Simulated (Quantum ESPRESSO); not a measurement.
# Strain and the band edges of SnCl2 (invented, CdI2 type)

What does a small strain do to the gap and valleys of SnCl2 (invented, CdI2 type)? The cell was relaxed beforehand at this level; its volume lies 8.4 % over that of the starting entry.

Calculated with Quantum ESPRESSO 7.5; DFT PBEsol, scalar-relativistic, plane waves, PseudoDojo norm-conserving pseudopotentials.

### 1. The starting structure

The structure is trigonal, space group P-3m1 (No. 164). Conventional cell: a = 4.172 Å, b = 4.172 Å, c = 6.155 Å, α = 90.00°, β = 90.00°, γ = 120.00°. Nearest to Sn lie 6 Cl at 2.84 Å. Nearest to Cl lie 3 Sn at 2.84 Å. Farther neighbours and most contacts between anions are not listed.

### 2. Ground state

The self-consistent density of the unstrained cell, on which its band runs build.

File scf.in:

```
&CONTROL
  calculation = 'scf'
  prefix      = 'x'
  outdir      = './tmp'
  pseudo_dir  = './pseudo'
  tprnfor     = .true.
  tstress     = .true.
/
&SYSTEM
  ibrav       = 0
  nat         = 3
  ntyp        = 2
  ecutwfc     = 72.0
  occupations = 'fixed'
  nbnd        = 16
/
&ELECTRONS
  conv_thr         = 1.0d-12
  mixing_beta      = 0.7
  electron_maxstep = 100
/
ATOMIC_SPECIES
 Sn    118.7100  Sn.upf
 Cl     35.4500  Cl.upf
CELL_PARAMETERS angstrom
     4.172219338    0.000000000    0.000000000
    -2.086109669    3.613247937    0.000000000
     0.000000000    0.000000000    6.154835671
ATOMIC_POSITIONS crystal
 Sn     0.000000000   0.000000000   0.000000000
 Cl     0.333333333   0.666666667   0.245256746
 Cl     0.666666667   0.333333333   0.754743254
K_POINTS automatic
 9 9 4 0 0 0
```

Started as:

```
$ OMP_NUM_THREADS=1 mpirun -n 4 pw.x -nk 4 -in scf.in > scf.out
```

Output:

```text
Program PWSCF v.7.5

     This program is part of the open-source Quantum ESPRESSO suite
     for quantum simulation of materials; please cite
         "P. Giannozzi et al., J. Phys.:Condens. Matter 21 395502 (2009);
         "P. Giannozzi et al., J. Phys.:Condens. Matter 29 465901 (2017);
         "P. Giannozzi et al., J. Chem. Phys. 152 154105 (2020);
     in publications or presentations arising from this work. More details at

     Message from routine setup:
[...]
SCF correction compared to forces is large: reduce conv_thr to get better values

     Computing stress (Cartesian axis) and pressure

          total   stress  (Ry/bohr**3)                   (kbar)     P=        2.10
   0.00002013   0.00000000   0.00000000            2.96        0.00        0.00
   0.00000000   0.00002013   0.00000000            0.00        2.96        0.00
  -0.00000000  -0.00000000   0.00000251           -0.00       -0.00        0.37

     Writing all to output data dir ./tmp/x.save/ :
     XML data file, charge density, pseudopotentials, collected wavefunctions

   JOB DONE.
[key lines of the parts left out:]
!    total energy              =    -222.90131846 Ry
convergence has been achieved in  12 iterations
```

Wall time 27 s (4 MPI ranks of Arm Neoverse V1, shared host); peak memory 0.11 GiB; 1.8 min of CPU time.

Numbers from this step:

| Property | Result |
| --- | --- |
| free energy | -3032.7269 eV |
| energy per atom | -1010.9090 eV |
| volume per atom | 30.93 Å³ |
| pressure | 0.2097 GPa |
| gap on the ground-state mesh | 2.057 eV |

At this level the gap is 2.06 eV on the k-mesh of the self-consistent run, which can miss the band edges.

### 3. Effective masses

Central differences along 13 directions give the curvature at each extremum. Two step lengths are used, which the caption names.

File bands.in:

```
&CONTROL
  verbosity = 'high'
  calculation = 'bands'
  prefix      = 'x'
  outdir      = './tmp'
  pseudo_dir  = './pseudo'
/
&SYSTEM
  nbnd = 23
  ibrav       = 0
  nat         = 3
  ntyp        = 2
  ecutwfc     = 72.0
  occupations = 'fixed'
/
&ELECTRONS
  diago_full_acc = .true.
  diago_thr_init = 1.0d-9
  conv_thr         = 1.0d-12
  mixing_beta      = 0.7
  electron_maxstep = 100
/
ATOMIC_SPECIES
 Sn    118.7100  Sn.upf
 Cl     35.4500  Cl.upf
CELL_PARAMETERS angstrom
     4.172219338    0.000000000    0.000000000
    -2.086109669    3.613247937    0.000000000
     0.000000000    0.000000000    6.154835671
ATOMIC_POSITIONS crystal
 Sn     0.000000000   0.000000000   0.000000000
 Cl     0.333333333   0.666666667   0.245256746
 Cl     0.666666667   0.333333333   0.754743254
K_POINTS crystal
 106
   0.000000000  0.000000000 -0.500000000 1
   0.026561173 -0.013280587 -0.500000000 1
   0.000000000  0.023002651 -0.500000000 1
   0.000000000  0.000000000 -0.460817099 1
   0.018781586  0.006874537 -0.500000000 1
   0.018781586 -0.025656123 -0.500000000 1
   0.018781586 -0.009390793 -0.472293505 1
   0.018781586 -0.009390793 -0.527706495 1
      [... 98 more points cut here ...]
```

Started as:

```
$ OMP_NUM_THREADS=1 mpirun -n 4 pw.x -nk 4 -in bands.in > bands.out
```

Output:

```text
[banner, memory and clock lines left out]
Program PWSCF v.7.5

     Atomic positions and unit cell read from directory:
     ./tmp/x.save/

     Message from routine setup:
     using ibrav=0 with symmetry is DISCOURAGED, use correct ibrav instead

     G-vector sticks info

     bravais-lattice index     =            0
     lattice parameter (alat)  =       7.8844  a.u.
     unit-cell volume          =     626.1494 (a.u.)^3
     number of atoms/cell      =            3
     number of atomic types    =            2
     number of electrons       =        28.00
[...]
k = 0.0000 0.0266-0.3389 (  6482 PWs)   bands (ev):

[...]
7.1290  11.5609  11.6517  11.7441  11.7779  13.1887  13.9894

          k = 0.0000 0.0000-0.3124 (  6476 PWs)   bands (ev):

[...]
7.1248  11.4966  11.7410  11.7410  11.7780  13.1933  13.9728

     [... levels at further points cut ...]
          k = 0.3640 0.5467-0.3696 (  6468 PWs)   bands (ev):

   -17.3925 -17.3877 -17.3764 -17.3620 -17.3584 -10.9304 -10.8979  -3.2616
    -0.6828  -0.6286  -0.1456   1.2646   1.2999   3.2067   7.1792   7.2944
     7.7852  11.3267  11.6800  11.7929  12.6316  13.4626  13.5560

     XML data file, pseudopotentials, collected wavefunctions
```

The job ended after 48 s (4 MPI ranks; peak memory 0.09 GiB; 3.2 min of CPU time).

This step gave:

| Item | Value |
| --- | --- |
| gap | 2.057 eV |
| least direct gap at the extrema | 2.544 eV |

Principal masses from central differences at 0.008 and 0.03 1/Å; none where several bands meet, where no mass tensor could be fitted or where the gap at the point is too small for a parabola; 0.04 and 0.08 1/Å away from Γ, extrapolated to zero step, since the plane-wave count jumps with k. Band extrema:

```csv
band,point,k1,k2,k3,valleys in the zone,degeneracy,E - E_VBM (eV),direct gap there (eV),m1 (m_e),m2 (m_e),m3 (m_e),DOS mass of one valley (m_e),conductivity mass (m_e),non-parabolicity (1/eV)
conduction,A,0,0,-0.5,1,1,2.057,2.544,0.387,0.387,1.8,0.646,0.524,-
valence,H,0.3333,0.3333,-0.5,2,1,0,4.009,1.01,1.01,1.69,1.2,1.17,-
```

The refined gap is 2.057 eV, within a few meV of the value on the ground-state mesh.

### 4. Ground state of the strained cell: uniform, +1 %

Uniform scaling of the cell gives the volume potentials and the stiffness against it.

The cell differs from the one that the last finished run ended in (a 4.172 → 4.214 Å, b 4.172 → 4.214 Å, c 6.155 → 6.216 Å).

File relax.in:

```
&CONTROL
  calculation   = 'relax'
  prefix        = 'x'
  outdir        = './tmp'
  pseudo_dir    = './pseudo'
  tprnfor       = .true.
  tstress       = .true.
  forc_conv_thr = 1.5d-04
  etot_conv_thr = 1.0d-06
  nstep         = 40
/
&SYSTEM
  ibrav       = 0
  nat         = 3
  ntyp        = 2
  ecutwfc     = 72.0
  occupations = 'fixed'
  nbnd        = 16
/
&ELECTRONS
  conv_thr         = 1.0d-10
  mixing_beta      = 0.7
  electron_maxstep = 100
/
&IONS
/
ATOMIC_SPECIES
 Sn    118.7100  Sn.upf
 Cl     35.4500  Cl.upf
CELL_PARAMETERS angstrom
     4.213941531    0.000000000    0.000000000
    -2.106970766    3.649380416    0.000000000
     0.000000000    0.000000000    6.216384028
ATOMIC_POSITIONS crystal
 Sn     0.000000000   0.000000000   0.000000000
 Cl     0.333333333   0.666666667   0.245256746
 Cl     0.666666667   0.333333333   0.754743254
K_POINTS automatic
 6 6 4 0 0 0
```

Started as:

```
$ OMP_NUM_THREADS=1 mpirun -n 4 pw.x -nk 4 -in relax.in > relax.out
```

Output:

```text
[banner, memory and clock lines left out]
Program PWSCF v.7.5

     Message from routine setup:
     using ibrav=0 with symmetry is DISCOURAGED, use correct ibrav instead

     G-vector sticks info

     bravais-lattice index     =            0
     lattice parameter (alat)  =       7.9632  a.u.
     unit-cell volume          =     645.1223 (a.u.)^3
     number of atoms/cell      =            3
     number of atomic types    =            2
     number of electrons       =        28.00
[...]
bfgs converged in   8 scf cycles and   7 bfgs steps
     (criteria: energy <  1.0E-06 Ry, force <  1.5E-04 Ry/Bohr)

     End of BFGS Geometry Optimization

     Final energy             =    -222.9013981173 Ry

     File ./tmp/x.bfgs deleted, as requested
Begin final coordinates

ATOMIC_POSITIONS (crystal)
[...]
Cl               0.3333333330        0.6666666670        0.2385716716
Cl               0.6666666670        0.3333333330        0.7614283284
End final coordinates

     XML data file, charge density, pseudopotentials, collected wavefunctions
[key lines of the parts left out:]
!    total energy              =    -222.90139812 Ry
convergence has been achieved in   3 iterations
```

Run time: 83 s. Hardware: 4 MPI ranks; peak memory 0.17 GiB; 5.6 min of CPU time.

Step by step:

```csv
step,energy less that of the first step (eV),largest force (eV/Å)
1,0.0000,0.1586
2,-0.0010,0.1461
3,-0.0020,0.1325
4,-0.0033,0.1120
5,-0.0049,0.0813
6,-0.0063,0.0349
7,-0.0066,0.0001
8,-0.0066,0.0001
```

The atoms that moved most (Å):

| atom | dx | dy | dz | length |
| --- | --- | --- | --- | --- |
| Cl2 | 0.000 | 0.000 | -0.042 | 0.042 |
| Cl3 | 0.000 | 0.000 | 0.042 | 0.042 |

Final coordinates:

```
Sn Cl
1.0
     4.21394    0.00000    0.00000
    -2.10697    3.64938    0.00000
     0.00000    0.00000    6.21638
Sn Cl
1 2
Direct
  0.00000 0.00000 0.00000
  0.33333 0.66667 0.23857
  0.66667 0.33333 0.76143
```

The relaxation ends 2.2 meV an atom lower, with a largest force of 1.4e-4 eV/Å.

### 5. Strained cell: uniform, +1 %

The levels at the band extrema in this cell.

File bands.in:

```
&CONTROL
  verbosity = 'high'
  calculation   = 'bands'
  prefix        = 'x'
  outdir        = './tmp'
  pseudo_dir    = './pseudo'
/
&SYSTEM
  nbnd = 20
  ibrav       = 0
  nat         = 3
  ntyp        = 2
  ecutwfc     = 72.0
  occupations = 'fixed'
/
&ELECTRONS
  diago_full_acc = .true.
  diago_thr_init = 1.0d-9
  conv_thr         = 1.0d-10
  mixing_beta      = 0.7
  electron_maxstep = 100
/
ATOMIC_SPECIES
 Sn    118.7100  Sn.upf
 Cl     35.4500  Cl.upf
CELL_PARAMETERS angstrom
     4.213941531    0.000000000    0.000000000
    -2.106970766    3.649380416    0.000000000
     0.000000000    0.000000000    6.216384028
ATOMIC_POSITIONS crystal
 Sn     0.000000000   0.000000000   0.000000000
 Cl     0.333333333   0.666666667   0.238571672
 Cl     0.666666667   0.333333333   0.761428328
K_POINTS crystal
 2
   0.000000000  0.000000000  0.500000000 1
   0.333333333  0.333333333  0.500000000 1
```

Started as:

```
$ OMP_NUM_THREADS=1 mpirun -n 4 pw.x -nk 4 -in bands.in > bands.out
```

Output:

```text
[banner, memory and clock lines left out]
Program PWSCF v.7.5

     Atomic positions and unit cell read from directory:
     ./tmp/x.save/

     Message from routine setup:
     using ibrav=0 with symmetry is DISCOURAGED, use correct ibrav instead

     Message from routine divide_et_impera:
     suboptimal parallelization: some nodes have no k-points

     G-vector sticks info

     bravais-lattice index     =            0
     lattice parameter (alat)  =       7.9632  a.u.
     unit-cell volume          =     645.1223 (a.u.)^3
     number of atoms/cell      =            3
[...]
Computing kpt #:     1  of     1 on this pool

     ethr =  1.00E-09,  avg # of iterations = 46.0

     End of band structure calculation

          k = 0.0000 0.0000 0.3389 (  6680 PWs)   bands (ev):

   -17.6885 -17.6732 -17.6732 -17.6609 -17.6609 -11.6484 -11.2623  -2.8264
     0.5691   0.5691   0.6088   0.7293   0.7293   2.3452   4.9644   6.7809
     6.7809  11.1174  11.4296  11.4296

          k = 0.3333 0.5774 0.3389 (  6618 PWs)   bands (ev):

   -17.6872 -17.6872 -17.6774 -17.6545 -17.6545 -11.1696 -11.1696  -3.5471
    -0.8849  -0.8849  -0.3887   1.0338   1.0338   2.9225   7.0405   7.0405
     7.4106  11.2251  11.2251  11.5074

     XML data file, pseudopotentials, collected wavefunctions
```

Run time: 2.5 s. Hardware: 4 MPI ranks; peak memory 0.17 GiB.

From the highest filled level of the list; bands 1 to 14 are filled. Levels at the listed points:

| k1 | k2 | k3 | band 12 (eV) | band 13 (eV) | band 14 (eV) | band 15 (eV) | band 16 (eV) | band 17 (eV) |
| --- | --- | --- | --- | --- | --- | --- | --- | --- |
| 0 | 0 | 0.5 | -2.193 | -2.193 | -0.5773 | 2.042 | 3.858 | 3.858 |
| 0.3333 | 0.3333 | 0.5 | -1.889 | -1.889 | 0 | 4.118 | 4.118 | 4.488 |

### 6. Ground state of the strained cell: uniform, -1 %

The same strain reversed: the difference of the two runs gives the linear term.

The cell differs from the one that the last finished run ended in (a 4.214 → 4.130 Å, b 4.214 → 4.130 Å, c 6.216 → 6.093 Å).

Edit relax.in of step 4 so:

```diff
@@ -30,5 +30,5 @@
 CELL_PARAMETERS angstrom
-     4.213941531    0.000000000    0.000000000
-    -2.106970766    3.649380416    0.000000000
-     0.000000000    0.000000000    6.216384028
+     4.130497145    0.000000000    0.000000000
+    -2.065248572    3.577115458    0.000000000
+     0.000000000    0.000000000    6.093287314
 ATOMIC_POSITIONS crystal
```

Started as:

```
$ OMP_NUM_THREADS=1 mpirun -n 4 pw.x -nk 4 -in relax.in > relax.out
```

Output:

```text
[banner, memory and clock lines left out]
Program PWSCF v.7.5

     Message from routine setup:
     using ibrav=0 with symmetry is DISCOURAGED, use correct ibrav instead

     G-vector sticks info

     bravais-lattice index     =            0
     lattice parameter (alat)  =       7.8055  a.u.
     unit-cell volume          =     607.5521 (a.u.)^3
     number of atoms/cell      =            3
     number of atomic types    =            2
     number of electrons       =        28.00
[...]
bfgs converged in   8 scf cycles and   7 bfgs steps
     (criteria: energy <  1.0E-06 Ry, force <  1.5E-04 Ry/Bohr)

     End of BFGS Geometry Optimization

     Final energy             =    -222.9008298167 Ry

     File ./tmp/x.bfgs deleted, as requested
Begin final coordinates

ATOMIC_POSITIONS (crystal)
[...]
Cl               0.3333333330        0.6666666670        0.2518802824
Cl               0.6666666670        0.3333333330        0.7481197176
End final coordinates

     XML data file, charge density, pseudopotentials, collected wavefunctions
[key lines of the parts left out:]
!    total energy              =    -222.90082982 Ry
convergence has been achieved in   3 iterations
```

It took 80 s on 4 MPI ranks; peak memory 0.17 GiB.

Relaxation path:

```
step  energy less that of the first step (eV)  largest force (eV/Å)
   1                                   0.0000                0.1739
   2                                  -0.0012                0.1584
   3                                  -0.0024                0.1414
   4                                  -0.0039                0.1159
   5                                  -0.0056                0.0778
   6                                  -0.0069                0.0206
   7                                  -0.0070                0.0000
   8                                  -0.0070                0.0000
```

The atoms that moved most (Å):

```csv
atom,dx,dy,dz,length
Cl2,0.000,0.000,0.040,0.040
Cl3,0.000,0.000,-0.040,0.040
```

Final coordinates:

```cif
data_structure
_symmetry_space_group_name_H-M 'P 1'
_symmetry_Int_Tables_number 1
_cell_length_a 4.1305
_cell_length_b 4.1305
_cell_length_c 6.0933
_cell_angle_alpha 90.000
_cell_angle_beta 90.000
_cell_angle_gamma 120.000
_cell_volume 90.03
loop_
_atom_site_label
_atom_site_type_symbol
_atom_site_fract_x
_atom_site_fract_y
_atom_site_fract_z
_atom_site_occupancy
Sn1 Sn 0.00000 0.00000 0.00000 1
Cl2 Cl 0.33333 0.66667 0.25188 1
Cl3 Cl 0.66667 0.33333 0.74812 1
```

The relaxation ends 2.3 meV an atom lower, with a largest force of 3.7e-5 eV/Å.

### 7. Strained cell: uniform, -1 %

Edit bands.in of step 5 so:

```diff
@@ -26,9 +26,9 @@
 CELL_PARAMETERS angstrom
-     4.213941531    0.000000000    0.000000000
-    -2.106970766    3.649380416    0.000000000
-     0.000000000    0.000000000    6.216384028
+     4.130497145    0.000000000    0.000000000
+    -2.065248572    3.577115458    0.000000000
+     0.000000000    0.000000000    6.093287314
 ATOMIC_POSITIONS crystal
  Sn     0.000000000   0.000000000   0.000000000
- Cl     0.333333333   0.666666667   0.238571672
- Cl     0.666666667   0.333333333   0.761428328
+ Cl     0.333333333   0.666666667   0.251880282
+ Cl     0.666666667   0.333333333   0.748119718
 K_POINTS crystal
```

Started as:

```
$ OMP_NUM_THREADS=1 mpirun -n 4 pw.x -nk 4 -in bands.in > bands.out
```

Output:

```text
[banner, memory and clock lines left out]
Program PWSCF v.7.5

     Atomic positions and unit cell read from directory:
     ./tmp/x.save/

     Message from routine setup:
     using ibrav=0 with symmetry is DISCOURAGED, use correct ibrav instead

     Message from routine divide_et_impera:
     suboptimal parallelization: some nodes have no k-points

     G-vector sticks info

     bravais-lattice index     =            0
     lattice parameter (alat)  =       7.8055  a.u.
     unit-cell volume          =     607.5521 (a.u.)^3
     number of atoms/cell      =            3
[...]
Computing kpt #:     1  of     1 on this pool

     ethr =  1.00E-09,  avg # of iterations = 42.0

     End of band structure calculation

          k = 0.0000 0.0000 0.3389 (  6308 PWs)   bands (ev):

   -17.0772 -17.0674 -17.0674 -17.0609 -17.0609 -11.1317 -10.8085  -2.3843
     0.9540   1.1557   1.1557   1.3594   1.3594   3.1550   5.6223   7.4820
     7.4820  11.7836  12.0537  12.0537

          k = 0.3333 0.5774 0.3389 (  6282 PWs)   bands (ev):

   -17.0822 -17.0822 -17.0639 -17.0547 -17.0547 -10.6426 -10.6426  -2.9621
    -0.4329  -0.4329   0.0266   1.5748   1.5748   3.5489   7.4408   7.4408
     8.1429  11.9941  11.9941  12.0265

     XML data file, pseudopotentials, collected wavefunctions
```

The job ended after 2.3 s (4 MPI ranks; peak memory 0.17 GiB; 8.9 s of CPU time).

From the highest filled level of the list; bands 1 to 14 are filled. Levels at the listed points:

```
    k1      k2   k3  band 12 (eV)  band 13 (eV)  band 14 (eV)  band 15 (eV)  band 16 (eV)  band 17 (eV)
     0       0  0.5        -2.189        -2.189       -0.3938         2.073         3.933         3.933
0.3333  0.3333  0.5        -1.974        -1.974             0         3.892         3.892         4.594
```

### 8. Ground state of the strained cell: along x, +1 %

A stretch along x gives the potentials and stresses for that axis.

The cell differs from the one that the last finished run ended in (a 4.130 → 4.214 Å, b 4.130 → 4.183 Å, c 6.093 → 6.155 Å, γ 120.0 → 120.2°).

Edit relax.in of step 6 so:

```diff
@@ -30,5 +30,5 @@
 CELL_PARAMETERS angstrom
-     4.130497145    0.000000000    0.000000000
-    -2.065248572    3.577115458    0.000000000
-     0.000000000    0.000000000    6.093287314
+     4.213941531    0.000000000    0.000000000
+    -2.106970766    3.613247937    0.000000000
+     0.000000000    0.000000000    6.154835671
 ATOMIC_POSITIONS crystal
```

Started as:

```
$ OMP_NUM_THREADS=1 mpirun -n 4 pw.x -nk 4 -in relax.in > relax.out
```

Output:

```text
[banner, memory and clock lines left out]
Program PWSCF v.7.5

     Message from routine setup:
     using ibrav=0 with symmetry is DISCOURAGED, use correct ibrav instead

     G-vector sticks info

     bravais-lattice index     =            0
     lattice parameter (alat)  =       7.9632  a.u.
     unit-cell volume          =     632.4109 (a.u.)^3
     number of atoms/cell      =            3
     number of atomic types    =            2
     number of electrons       =        28.00
[...]
bfgs converged in   9 scf cycles and   8 bfgs steps
     (criteria: energy <  1.0E-06 Ry, force <  1.5E-04 Ry/Bohr)

     End of BFGS Geometry Optimization

     Final energy             =    -222.9013792478 Ry

     File ./tmp/x.bfgs deleted, as requested
Begin final coordinates

ATOMIC_POSITIONS (crystal)
[...]
Cl               0.3342669192        0.6685338393        0.2429916003
Cl               0.6657330808        0.3314661607        0.7570083997
End final coordinates

     XML data file, charge density, pseudopotentials, collected wavefunctions
[key lines of the parts left out:]
!    total energy              =    -222.90137925 Ry
convergence has been achieved in   4 iterations
```

Wall time 2.7 min (4 MPI ranks); peak memory 0.17 GiB; 11 min of CPU time.

Relaxation path:

```csv
step,energy less that of the first step (eV),largest force (eV/Å)
1,0.0000,0.0571
2,-0.0001,0.0528
3,-0.0003,0.0479
4,-0.0004,0.0408
5,-0.0006,0.0301
6,-0.0008,0.0143
7,-0.0009,0.0049
8,-0.0009,0.0046
9,-0.0009,0.0043
```

The atoms that moved most (Å):

```
atom     dx      dy      dz  length
 Cl3  0.000  -0.007   0.014   0.015
 Cl2  0.000   0.007  -0.014   0.015
```

The relaxed structure:

```
CELL_PARAMETERS angstrom
4.21394 0.00000 0.00000
-2.10697 3.61325 0.00000
0.00000 0.00000 6.15484
ATOMIC_POSITIONS crystal
Sn 0.00000 0.00000 0.00000
Cl 0.33427 0.66853 0.24299
Cl 0.66573 0.33147 0.75701
```

The relaxation ends 0.3 meV an atom lower, with a largest force of 0.0043 eV/Å.

[end of part 1 of 2]

[Launcher and loader lines and one remark on files are left out of these logs.]

[Logs are printed without paths, hosts, clocks, repeated set-up lines and the standing remarks that a program may print on its own settings, such as how far it seeks lower states.]

[Hosts, paths, dates, database ids (printed as entryN), source tags and the programs' standing remarks are cut or masked in the printed files.]
